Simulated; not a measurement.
## Structural relaxation of random alloy of the zinc-blende GaP-GaAs line, x = 0.75 (64 atoms)

Aim: bring random alloy of the zinc-blende GaP-GaAs line, x = 0.75 (64 atoms) to a nearby minimum of the energy and see what moves.

Main program and level: unnamed code; Kohn-Sham DFT, PBE, PAW (set soft_2), plane waves.

### Step 1. Starting point

The cell holds 64 atoms: 32 Ga, 24 As and 8 P. Its edges and angles: a = 11.380 Å, b = 11.380 Å, c = 11.380 Å, α = 90.0°, β = 90.0°, γ = 90.0°. It derives from GaP (zinc-blende GaP-GaAs) and GaAs, repeated 2×2×2. Zinc-blende GaP-GaAs: 64 atoms, 24 of 32 P sites given to As at random, cell and internal coordinates interpolated linearly between the end members (Vegard's rule); not relaxed, displaced by a Gaussian of 0.02 Å. Lattice constants are starting values near those of PBE.

What the set-up can't give: The host structure and its lattice constant were typed by rule, without a check against the phase diagram. Only the Γ point is sampled in the main run, in a cell whose shortest periodic width is 11 Å.

### Step 2. Single point at the start

The forces at the start show how far the geometry lies from a minimum of this functional.

File input.yaml:

```yaml
crystal:
  lattice:
    - [11.38, 0.0, 0.0]
    - [0.0, 11.38, 0.0]
    - [0.0, 0.0, 11.38]
  atoms:
    - { symbol: Ga, position: [0.99927, 0.9999, 0.99625] }
    - { symbol: As, position: [0.12788, 0.12185, 0.12352] }
    - { symbol: Ga, position: [0.00088, 0.24781, 0.24814] }
    - { symbol: As, position: [0.1234, 0.37597, 0.37903] }
    - { symbol: Ga, position: [0.25007, 0.99804, 0.25095] }
    - { symbol: As, position: [0.37395, 0.12497, 0.37707] }
    - { symbol: Ga, position: [0.24869, 0.25002, 0.99846] }
    - { symbol: As, position: [0.37473, 0.37545, 0.12326] }
    - { symbol: Ga, position: [0.9994, 0.99958, 0.49888] }
    - { symbol: As, position: [0.12291, 0.1225, 0.62473] }
    - { symbol: Ga, position: [0.99953, 0.25392, 0.74572] }
    - { symbol: As, position: [0.1252, 0.37565, 0.87739] }
    - { symbol: Ga, position: [0.25088, 0.99852, 0.75] }
    - { symbol: As, position: [0.37595, 0.12445, 0.87636] }
    - { symbol: Ga, position: [0.24672, 0.25304, 0.50258] }
    - { symbol: As, position: [0.37441, 0.37607, 0.62508] }
    - { symbol: Ga, position: [0.99854, 0.50015, 0.00176] }
    - { symbol: As, position: [0.12433, 0.62434, 0.12487] }
    - { symbol: Ga, position: [0.00076, 0.75225, 0.24888] }
    - { symbol: P, position: [0.12589, 0.87538, 0.37173] }
    - { symbol: Ga, position: [0.24926, 0.49977, 0.24993] }
    - { symbol: As, position: [0.37557, 0.62141, 0.37508] }
    - { symbol: Ga, position: [0.24881, 0.74747, 0.00092] }
    - { symbol: As, position: [0.37629, 0.87385, 0.12648] }
    - { symbol: Ga, position: [0.99933, 0.50012, 0.49807] }
    - { symbol: P, position: [0.12778, 0.62033, 0.62484] }
    - { symbol: Ga, position: [0.00122, 0.74643, 0.74967] }
    - { symbol: As, position: [0.12486, 0.87645, 0.87719] }
    - { symbol: Ga, position: [0.24929, 0.49757, 0.7524] }
    - { symbol: P, position: [0.37714, 0.62419, 0.87562] }
    - { symbol: Ga, position: [0.25067, 0.751, 0.50036] }
    - { symbol: P, position: [0.37747, 0.87195, 0.62683] }
    - { symbol: Ga, position: [0.50067, 0.99962, 0.00206] }
    - { symbol: As, position: [0.62088, 0.12704, 0.12568] }
    - { symbol: Ga, position: [0.49801, 0.25076, 0.24947] }
    - { symbol: As, position: [0.62954, 0.37823, 0.37577] }
    - { symbol: Ga, position: [0.74874, 0.99897, 0.24943] }
    - { symbol: As, position: [0.87402, 0.12341, 0.37396] }
    - { symbol: Ga, position: [0.74951, 0.24909, 0.99877] }
    - { symbol: As, position: [0.87337, 0.37948, 0.12241] }
    - { symbol: Ga, position: [0.4982, 0.00076, 0.49943] }
    - { symbol: P, position: [0.62574, 0.1264, 0.62722] }
    - { symbol: Ga, position: [0.50132, 0.24825, 0.75195] }
    - { symbol: P, position: [0.6219, 0.3748, 0.87412] }
    - { symbol: Ga, position: [0.74814, 0.00104, 0.74968] }
    - { symbol: As, position: [0.87679, 0.12239, 0.87649] }
    - { symbol: Ga, position: [0.75088, 0.25022, 0.49751] }
    - { symbol: P, position: [0.87456, 0.37228, 0.62134] }
    - { symbol: Ga, position: [0.50576, 0.50171, 0.00315] }
    - { symbol: As, position: [0.62425, 0.62622, 0.12623] }
    - { symbol: Ga, position: [0.50106, 0.75001, 0.2496] }
    - { symbol: As, position: [0.62136, 0.87607, 0.37574] }
    - { symbol: Ga, position: [0.75196, 0.49952, 0.25306] }
    - { symbol: P, position: [0.87421, 0.62279, 0.37665] }
    - { symbol: Ga, position: [0.74918, 0.74779, 0.00022] }
    - { symbol: As, position: [0.87633, 0.87542, 0.12587] }
    - { symbol: Ga, position: [0.50722, 0.50144, 0.50269] }
    - { symbol: As, position: [0.62151, 0.62564, 0.62636] }
    - { symbol: Ga, position: [0.49936, 0.74846, 0.7507] }
    - { symbol: As, position: [0.62445, 0.87396, 0.87702] }
    - { symbol: Ga, position: [0.75235, 0.50053, 0.7492] }
    - { symbol: As, position: [0.8759, 0.62646, 0.87611] }
    - { symbol: Ga, position: [0.74745, 0.74941, 0.50063] }
    - { symbol: As, position: [0.87609, 0.87669, 0.62633] }
kpoints:
  mp_grid: { grid: [1, 1, 1] }
hamiltonian:
  xc: pbe
scf:
  occupations: { method: fermi_dirac, width: 0.025 }
output:
  forces: true
```

Command:

```bash
$ dft run input.yaml --threads 4 --pin off --max-ram 8192MiB --backend cpu --events-out ev --progress --plain --runs-dir out
```

Numbers of over 12 decimals in the logs are rounded to 6 here.

Log:

```text
Engine: dft, x86_64-unknown-linux-gnu
Pseudopotentials: kind: paw
Pseudopotential: Ga, paw, valence charge 13, recommended cutoff 420 eV (normal), Ga.paw
Pseudopotential: As, paw, valence charge 15, recommended cutoff 420 eV (normal), As.paw
Pseudopotential: P, paw, valence charge 5, recommended cutoff 420 eV (normal), P.paw
[... 5 lines on functional and potentials left out ...]
Crystal: 64 atoms, lattice volume = 1473.760 Å³
Basis set: ecut = 420 eV, 28671 PW (Γ), exchange–correlation on 160×160×160 points (8 copies of the dense FFT grid, shifted against one another)
Bands: 472, of which v1, the nominal top of the filled ones, is band 408 counted from 1 (407 counted from 0)
Symmetry: 1 space group operations
Space group: P1 (ITA 1), of the structure as read, at distance tolerance 1.1e-4 Å
k-points: 1
[... 7 lines on functional and potentials left out ...]
Initial density: superposition of atomic densities (neutral atoms: chi_scale 0, normalization atom), corrected by the library's trained network
Initial wavefunctions: pseudopotential atomic-orbital guess
Functional: x = pbe(κ = 0.804, μ = 0.219515), c = pbe(β = 0.066725)
SCF iter   1: F=—  HF=-243666.093974 eV  |F-HF|=—  |Δ(HF+E_count)|=         —  Δρ=1.94e-3  dr2=3.73e-2  ethr=1.77e-3  ⟨swp⟩=7.0  Hψ=1839  notcnv=0  defer=6
preconditioner: auto → Resta (q_TF=auto, 2.472 Å⁻¹)  ε∞=3.9  [insulator: Δε(μ)=0.445 eV  Ē_g=13.746 eV  σ=0.025 eV  W_gap=1.00  n_scr=388 (ndim 8)  ℏωp=23.2 eV  f_vac=0.078  D(μ)=0.03/eV (n_scr^D=0)  ε∞_Penn≈3.9]
SCF iter   2: F=—  HF=-243666.049657 eV  |F-HF|=—  |Δ(HF+E_count)|=   4.43e-2  Δρ=7.78e-4  dr2=7.77e-3  ethr=4.57e-6  ⟨swp⟩=3.0  Hψ=1027  notcnv=0  defer=57
SCF iter   3: F=—  HF=-243666.050597 eV  |F-HF|=—  |Δ(HF+E_count)|=   9.39e-4  Δρ=4.88e-4  dr2=1.76e-3  ethr=9.53e-7  ⟨swp⟩=2.0  Hψ=821  notcnv=0  defer=57
SCF iter   4: F=—  HF=-243666.049329 eV  |F-HF|=—  |Δ(HF+E_count)|=   1.27e-3  Δρ=1.53e-4  dr2=2.64e-4  ethr=2.16e-7  ⟨swp⟩=2.0  Hψ=700  notcnv=0  defer=57
SCF iter   5: F=—  HF=-243666.049478 eV  |F-HF|=—  |Δ(HF+E_count)|=   1.49e-4  Δρ=3.78e-5  dr2=2.43e-5  ethr=3.23e-8  ⟨swp⟩=2.0  Hψ=822  notcnv=0  defer=57
SCF iter   6: F=—  HF=-243666.049496 eV  |F-HF|=—  |Δ(HF+E_count)|=   1.75e-5  Δρ=2.87e-5  dr2=8.37e-6  ethr=2.98e-9  ⟨swp⟩=3.0  Hψ=824  notcnv=0  defer=57
SCF iter   7: F=—  HF=-243666.049502 eV  |F-HF|=—  |Δ(HF+E_count)|=   5.92e-6  Δρ=6.34e-6  dr2=7.32e-7  ethr=1.03e-9  ⟨swp⟩=2.0  Hψ=702  notcnv=0  defer=57
SCF iter   8: F=—  HF=-243666.049503 eV  |F-HF|=—  |Δ(HF+E_count)|=   1.32e-6  Δρ=2.80e-6  dr2=1.65e-7  ethr=8.98e-11  ⟨swp⟩=3.0  Hψ=838  notcnv=0  defer=57
SCF iter   9: F=-243666.049503 eV  HF=-243666.049503 eV  |F-HF|=4.10e-9  |Δ(HF+E_count)|=   3.46e-9  Δρ=1.04e-6  dr2=1.26e-8  ethr=1.23e-11  ⟨swp⟩=4.0  Hψ=1698  notcnv=0
SCF 1 converged in 9 iterations: F = -243666.049503 eV  dr2 = 1.26e-8
  greatest PAW one-centre occupation: 0.999 electrons in one spin orbital (limit 2), on the As atom at site 49 (counted from 0), in its partial waves of l = 2
SCF converged after 9 iterations
Free energy (F): -243666.049503 eV
Harris-Foulkes:  -243666.049503 eV  (|F-HF|=4.10e-9)
Internal energy: -243666.049300 eV  (E = F + TS)
E sigma→0 (E₀):  -243666.049401 eV
Entropy (-TS):   -0.000203 eV (-0.003 meV/atom)
Fermi energy:    7.635094 eV
--- Per-component energies (eV) ---
  E_band       = -8374.610313
  E_kinetic    = 6730.820839
  E_local      = -118098.819698  (includes V_loc(G=0)·N_el)
  E_nonlocal   = -2212.624579
  E_hartree    = 58571.977893
  E_xc         = -4584.865440
  E_vxc        = -4220.661746  (∫ρ·V_xc dr)
  E_paw        = -112281.139318  (= ΣΔE_a)
  E_vpaw       = -7717.263405  (= ΣTr[D̂ρ^β])
  E_aug_tail   = -0.003421  (compensation charges beyond the density's cutoff)
  E_ewald      = -71791.395576
  E_smearing   = -0.000203  (= −TS)
  E_closure    = 0.000000  (closes the sum)
  Σ components = -243666.049503   (vs F -243666.049503, Δ=0.00e0)
--- Forces (eV/Å), atoms counted from 1 ---
  atom   1  Ga     0.15245687    -0.07716218     0.53962007
  atom   2  As    -0.26701667     0.15004420     0.03145620
  atom   3  Ga    -0.03967055     0.23807595    -0.02736662
  atom   4  As    -0.00510493    -0.15610410    -0.66954001
  atom   5  Ga    -0.07236206    -0.21359570     0.23406763
  atom   6  As    -0.20250082     0.24204358    -0.04176203
  atom   7  Ga     0.23362345    -0.11905573     0.14217614
  atom   8  As    -0.02276259     0.07126234     0.03435818
  atom   9  Ga     0.32553720    -0.40132255    -0.40753654
  atom  10  As     0.21512490     0.18354640     0.03899112
  atom  11  Ga    -0.28768682    -0.05736278     0.08988042
  atom  12  As    -0.33475376    -0.02793801    -0.22998056
  atom  13  Ga     0.35821910    -0.25912514    -0.26329100
  atom  14  As    -0.06630965    -0.09559455    -0.13116067
[...]
atom  63  Ga     0.46972180    -0.11189580    -0.24267374
  atom  64  As    -0.13837911    -0.37416732    -0.16626989
  max |Σ_I F_I| component: 4.73e-6 eV/Å
```

The job ended after 44 s (4 threads of Intel Xeon at 2.50GHz (Skylake/Cascade Lake), shared host; peak memory 2.1 GiB; 2.1 min of CPU time).

Numbers from this run:

* free energy: -243666.0495 eV
* free energy per atom: -3807.2820 eV/atom
* SCF cycles: 9
* r.m.s. force component: 0.3031 eV/Å
* longest force: 1.082 eV/Å
* Fermi energy: 7.635 eV

The r.m.s. force component of 0.30 eV/Å sets the starting point.

Length of the force by element:

```csv
element,coordination,atoms,mean length of the force (eV/Å),spread,least,most
As,all,24,0.411,0.202,0.0823,0.810
Ga,all,32,0.537,0.249,0.164,1.08
P,all,8,0.409,0.0948,0.206,0.516
```

### Step 3. Cell and atoms relaxed

The cell is relaxed with the atoms, since the starting lattice needn't suit this functional.

Edit input.yaml of step 2 so:

```diff
@@ -15 +15,5 @@
   forces: true
+relax:
+  f_tol: 0.04
+  max_steps: 150
+  cell: {}
```

Log:

```text
[...]
Crystal: 64 atoms, lattice volume = 1473.760 Å³
Basis set: ecut = 420 eV, 28671 PW (Γ), exchange–correlation on 160×160×160 points (8 copies of the dense FFT grid, shifted against one another)
Bands: 490, of which v1, the nominal top of the filled ones, is band 408 counted from 1 (407 counted from 0)
Symmetry: 1 space group operations
[...]
k-points: 1
[...]
SCF iter   1: F=—  HF=-243666.091799 eV  |F-HF|=—  |Δ(HF+E_count)|=         —  Δρ=1.94e-3  dr2=3.74e-2  ethr=1.77e-3  ⟨swp⟩=6.0  Hψ=1754  notcnv=0  defer=6
[...]
SCF iter   9: F=-243666.049503 eV  HF=-243666.049503 eV  |F-HF|=2.24e-9  |Δ(HF+E_count)|=   8.35e-9  Δρ=1.00e-6  dr2=1.17e-8  ethr=1.23e-11  ⟨swp⟩=4.0  Hψ=1715  notcnv=0
SCF 1 converged in 9 iterations: F = -243666.049503 eV  dr2 = 1.17e-8
[...]
relax step   1: F+E_penalty+E_count = -243666.04950289 eV  Δ(F+E_penalty+E_count) = +0.000e0 eV  max|allowed force component| = 9.570e-1 eV/Å  Δτ_max = 0.0000 Å  P = +0.094 GPa  Ω = 1473.760 Å³  (9 SCF iters, dr2 threshold 1.00e-7 eV, accepted)
[...]
relax step   2: F+E_penalty+E_count = -243666.83392336 eV  Δ(F+E_penalty+E_count) = -7.844e-1 eV  max|allowed force component| = 2.691e-1 eV/Å  Δτ_max = 0.1218 Å  P = -0.021 GPa  Ω = 1472.502 Å³  energy of the carried Pulay correction = +2.783e-4 eV  (7 SCF iters, dr2 threshold 6.40e-6 eV, accepted)
[...]
relax step   3: F+E_penalty+E_count = -243666.87410447 eV  Δ(F+E_penalty+E_count) = -4.018e-2 eV  max|allowed force component| = 1.469e-2 eV/Å  Δτ_max = 0.0340 Å  P = -0.007 GPa  Ω = 1472.158 Å³  energy of the carried Pulay correction = +3.544e-4 eV  (5 SCF iters, dr2 threshold 4.52e-6 eV, accepted)
[...]
relax step   4: F+E_penalty+E_count = -243666.87496064 eV  Δ(F+E_penalty+E_count) = -8.562e-4 eV  max|allowed force component| = 1.829e-3 eV/Å  Δτ_max = 0.0033 Å  P = -0.002 GPa  Ω = 1472.055 Å³  energy of the carried Pulay correction = +3.773e-4 eV  (7 SCF iters, dr2 threshold 1.04e-8 eV, accepted)
[...]
relax step   5: F+E_penalty+E_count = -243666.87496173 eV  Δ(F+E_penalty+E_count) = -1.089e-6 eV  max|allowed force component| = 1.828e-3 eV/Å  Δτ_max = 0.0000 Å  P = -0.002 GPa  Ω = 1472.055 Å³  stress off target by 4.15e-3 GPa  SCF on the basis re-selected at this cell (its energy is not comparable with the rows above)  (4 SCF iters)
basis re-selected at this cell: Δ(F+E_penalty+E_count) = -1.089e-6 eV, ΔP = -0.000 GPa vs the last step (what re-selecting the basis moved, of the pressure what is left beyond the Pulay correction that the steps carried, after the strain that the cell walked since its last selection, [...]
SCF converged after 4 iterations
Free energy (F): -243666.874962 eV
[...]
Internal energy: -243666.874747 eV  (E = F + TS)
E sigma→0 (E₀):  -243666.874854 eV
Entropy (-TS):   -0.000215 eV (-0.003 meV/atom)
Fermi energy:    7.657077 eV
[...]
--- Forces (eV/Å), atoms counted from 1 ---
  atom   1  Ga     0.00041850    -0.00032669     0.00004429
  atom   2  As    -0.00138041     0.00081176     0.00125842
  atom   3  Ga    -0.00029514     0.00015597    -0.00043170
  atom   4  As     0.00046037     0.00062978     0.00062045
  atom   5  Ga    -0.00046204    -0.00076661    -0.00004301
  atom   6  As     0.00150155    -0.00055041    -0.00019213
  atom   7  Ga     0.00025681     0.00039057    -0.00089372
  atom   8  As    -0.00018658    -0.00053270     0.00149532
  atom   9  Ga    -0.00021727    -0.00036330    -0.00088791
  atom  10  As    -0.00030277     0.00048460    -0.00037492
  atom  11  Ga     0.00083871     0.00020763    -0.00040126
  atom  12  As    -0.00001039    -0.00145822    -0.00015473
  atom  13  Ga     0.00116454     0.00062473    -0.00000837
  atom  14  As    -0.00112392     0.00010793     0.00017823
[...]
atom  63  Ga     0.00083771    -0.00012776    -0.00133441
  atom  64  As     0.00006591     0.00083950     0.00079284
  max |Σ_I F_I| component: 1.89e-6 eV/Å
--- Stress (GPa, compression-positive) ---
       -0.004093      -0.000179      -0.000339
       -0.000179      -0.001492       0.000073
       -0.000339       0.000073      -0.001517
  P = ⅓ Tr σ = -0.0024 GPa (-0.024 kbar)
--- Relaxed structure (4 steps of the walk, 4 accepted, 1 SCFs on fresh bases) ---
  F+E_penalty+E_count = -243666.87496173 eV   max|allowed force component| = 1.828e-3 eV/Å   (the final SCF, on the basis selected at the relaxed cell)
  cell:  # Å, volume = 1472.0552 Å³
    - [11.376427, -0.000574442, -6.726081060342334e-5]
    - [-0.000574442, 11.375154, 7.767279683487411e-5]
    - [-6.726081060342334e-5, 7.767279683487411e-5, 11.375250]
  atoms:
    - { symbol: Ga, position: [1.000017, 0.999244, 0.999032] }
    - { symbol: As, position: [0.125179, 0.123681, 0.126302] }
    - { symbol: Ga, position: [-0.00102172, 0.250188, 0.250935] }
    - { symbol: As, position: [0.123049, 0.376827, 0.377533] }
[...]
- { symbol: As, position: [0.875889, 0.873757, 0.623601] }
```

Run time: 3 min. Hardware: 4 threads; peak memory 2.2 GiB; 9.6 min of CPU time.

Relaxation path:

```
step  energy less that of the first step (eV)  largest force component (eV/Å)  pressure (GPa)  volume (Å³)
   1                                   0.0000                          0.9570            0.09      1473.76
   2                                  -0.7844                          0.2691           -0.02      1472.50
   3                                  -0.8246                          0.0147           -0.01      1472.16
   4                                  -0.8255                          0.0018            0.00      1472.06
  5*                                  -0.8255                          0.0018            0.00      1472.06
```

Relaxation steps marked * repeat the geometry before them on a plane-wave basis chosen anew for their cell, so energy and pressure can jump there.

```csv
cell as run,before,after,change
a (Å),11.380,11.376,-0.0 %
b (Å),11.380,11.375,-0.0 %
c (Å),11.380,11.375,-0.0 %
volume (Å³/atom),23.03,23.00,-0.1 %
```

The atoms that moved most (Å, as changes of fractional coordinates times the final cell):

```
atom      dx      dy      dz  length
Ga49  -0.060  -0.021  -0.128   0.143
Ga29   0.008   0.101  -0.038   0.108
Ga47  -0.004  -0.008   0.107   0.108
Ga19   0.003  -0.034   0.100   0.106
Ga41   0.024  -0.017   0.094   0.099
Ga57  -0.085  -0.013  -0.023   0.089
Ga25  -0.027   0.034   0.073   0.085
Ga61  -0.032  -0.077   0.008   0.084
```

The relaxation changed the energy by -12.9 meV/atom, and atoms moved by 0.058 Å r.m.s., 0.14 Å at most.

### Step 4. Local order after relaxation

Bonds before and after, by the cutoffs listed below:

```
 pair  bonds before  bonds after  mean before (Å)  mean after (Å)  spread before (Å)  spread after (Å)
Ga-As            96           96            2.465           2.479              0.028             0.009
 Ga-P            32           32            2.462           2.415              0.029             0.010
```

Density 4.82 g/cm³, 23.00 Å³ an atom.

Pair distribution functions g(r), in bins of 0.2 Å:

| r (Å) | total | Ga-Ga | Ga-As | Ga-P | As-As | As-P | P-P |
| --- | --- | --- | --- | --- | --- | --- | --- |
| 2.30 | 0.10 | 0.00 | 0.00 | 0.81 | 0.00 | 0.00 | 0.00 |
| 2.50 | 5.94 | 0.00 | 11.97 | 11.65 | 0.00 | 0.00 | 0.00 |
| 2.70 | 0.00 | 0.00 | 0.00 | 0.00 | 0.00 | 0.00 | 0.00 |
| 2.90 | 0.00 | 0.00 | 0.00 | 0.00 | 0.00 | 0.00 | 0.00 |
| 3.10 | 0.00 | 0.00 | 0.00 | 0.00 | 0.00 | 0.00 | 0.00 |
| 3.30 | 0.00 | 0.00 | 0.00 | 0.00 | 0.00 | 0.00 | 0.00 |
| 3.50 | 0.00 | 0.00 | 0.00 | 0.00 | 0.00 | 0.00 | 0.00 |
| 3.70 | 0.00 | 0.00 | 0.00 | 0.00 | 0.00 | 0.00 | 0.00 |
| 3.90 | 1.66 | 3.16 | 0.00 | 0.00 | 1.80 | 4.83 | 10.45 |
| 4.10 | 5.13 | 10.38 | 0.00 | 0.00 | 11.95 | 8.10 | 5.65 |
| 4.30 | 0.00 | 0.00 | 0.00 | 0.00 | 0.00 | 0.00 | 0.00 |
| 4.50 | 0.00 | 0.00 | 0.00 | 0.00 | 0.00 | 0.00 | 0.00 |
| 4.70 | 4.80 | 0.00 | 9.54 | 9.80 | 0.00 | 0.00 | 0.00 |
| 4.90 | 0.14 | 0.00 | 0.33 | 0.10 | 0.00 | 0.00 | 0.00 |
| 5.10 | 0.00 | 0.00 | 0.00 | 0.00 | 0.00 | 0.00 | 0.00 |
| 5.30 | 0.00 | 0.00 | 0.00 | 0.00 | 0.00 | 0.00 | 0.00 |
| 5.50 | 0.06 | 0.26 | 0.00 | 0.00 | 0.00 | 0.00 | 0.00 |
| 5.70 | 1.61 | 3.08 | 0.00 | 0.00 | 3.02 | 4.54 | 0.00 |
| 5.90 | 0.02 | 0.07 | 0.00 | 0.00 | 0.00 | 0.00 | 0.00 |
| 6.10 | 1.37 | 0.00 | 2.52 | 3.44 | 0.00 | 0.00 | 0.00 |
| 6.30 | 1.49 | 0.00 | 3.20 | 2.30 | 0.00 | 0.00 | 0.00 |
| 6.50 | 0.00 | 0.00 | 0.00 | 0.00 | 0.00 | 0.00 | 0.00 |
| 6.70 | 0.00 | 0.00 | 0.00 | 0.00 | 0.00 | 0.00 | 0.00 |
| 6.90 | 3.70 | 6.70 | 0.00 | 0.00 | 7.93 | 8.55 | 6.80 |
| 7.10 | 0.83 | 2.36 | 0.00 | 0.00 | 0.95 | 0.99 | 0.74 |
| 7.30 | 1.69 | 0.00 | 3.55 | 2.90 | 0.00 | 0.00 | 0.00 |
| 7.50 | 0.99 | 0.00 | 1.82 | 2.44 | 0.00 | 0.00 | 0.00 |
| 7.70 | 0.00 | 0.00 | 0.00 | 0.00 | 0.00 | 0.00 | 0.00 |

Bonds by pair of elements; cutoffs follow the first minimum of g(r), held within bounds set by covalent radii, and pairs that aren't listed don't count as bonded:

```
pair A-B  cutoff (Å)  bonds  mean length (Å)  spread (Å)  shortest (Å)  B about A  A about B
   Ga-As        2.88     96             2.48       0.009          2.46          3          4
    Ga-P        2.83     32             2.42        0.01          2.40          1          4
```

How many atoms have how many bonded neighbours:

```csv
element,mean,4
As,4,24
Ga,4,32
P,4,8
```

Bond angles (no mean is given where the spread exceeds 20°):

| angle | count | mean (°) | spread (°) |
| --- | --- | --- | --- |
| Ga-As-Ga | 144 | 110 | 0.9 |
| As-Ga-As | 110 | 109 | 1 |
| As-Ga-P | 68 | 110 | 1 |
| Ga-P-Ga | 48 | 110 | 1 |
| P-Ga-P | 14 | 111 | 0.8 |

Rings of the network by King's shortest-path rule, up to 12 atoms, one path for each pair of neighbours; H, halogens, alkali and alkaline-earth atoms are left out, and the last column divides by all other atoms, bonded or not:

```
ring size (atoms)  rings  per network atom
                6    127              1.98
```

First main peaks of g(r), for some of the pairs, lie near 4.02 Å (Ga-Ga), 2.48 Å (Ga-As), 2.42 Å (Ga-P), 4.03 Å (As-As), 4.01 Å (As-P) and 3.99 Å (P-P). With the cutoffs above, all As atoms have 4, all Ga atoms have 4 and all P atoms have 4 bonded neighbours. The Ga-As-Ga angle averages 110° with a spread of 0.9°. All rings counted have 6 atoms.

[end of part 1 of 3]

[Logs are printed without paths, hosts, clocks, repeated set-up lines and the standing remarks that a program may print on its own settings, such as how far it seeks lower states.]

[Hosts, paths, dates, database ids (printed as entryN), source tags and the programs' standing remarks are cut or masked in the printed files.]
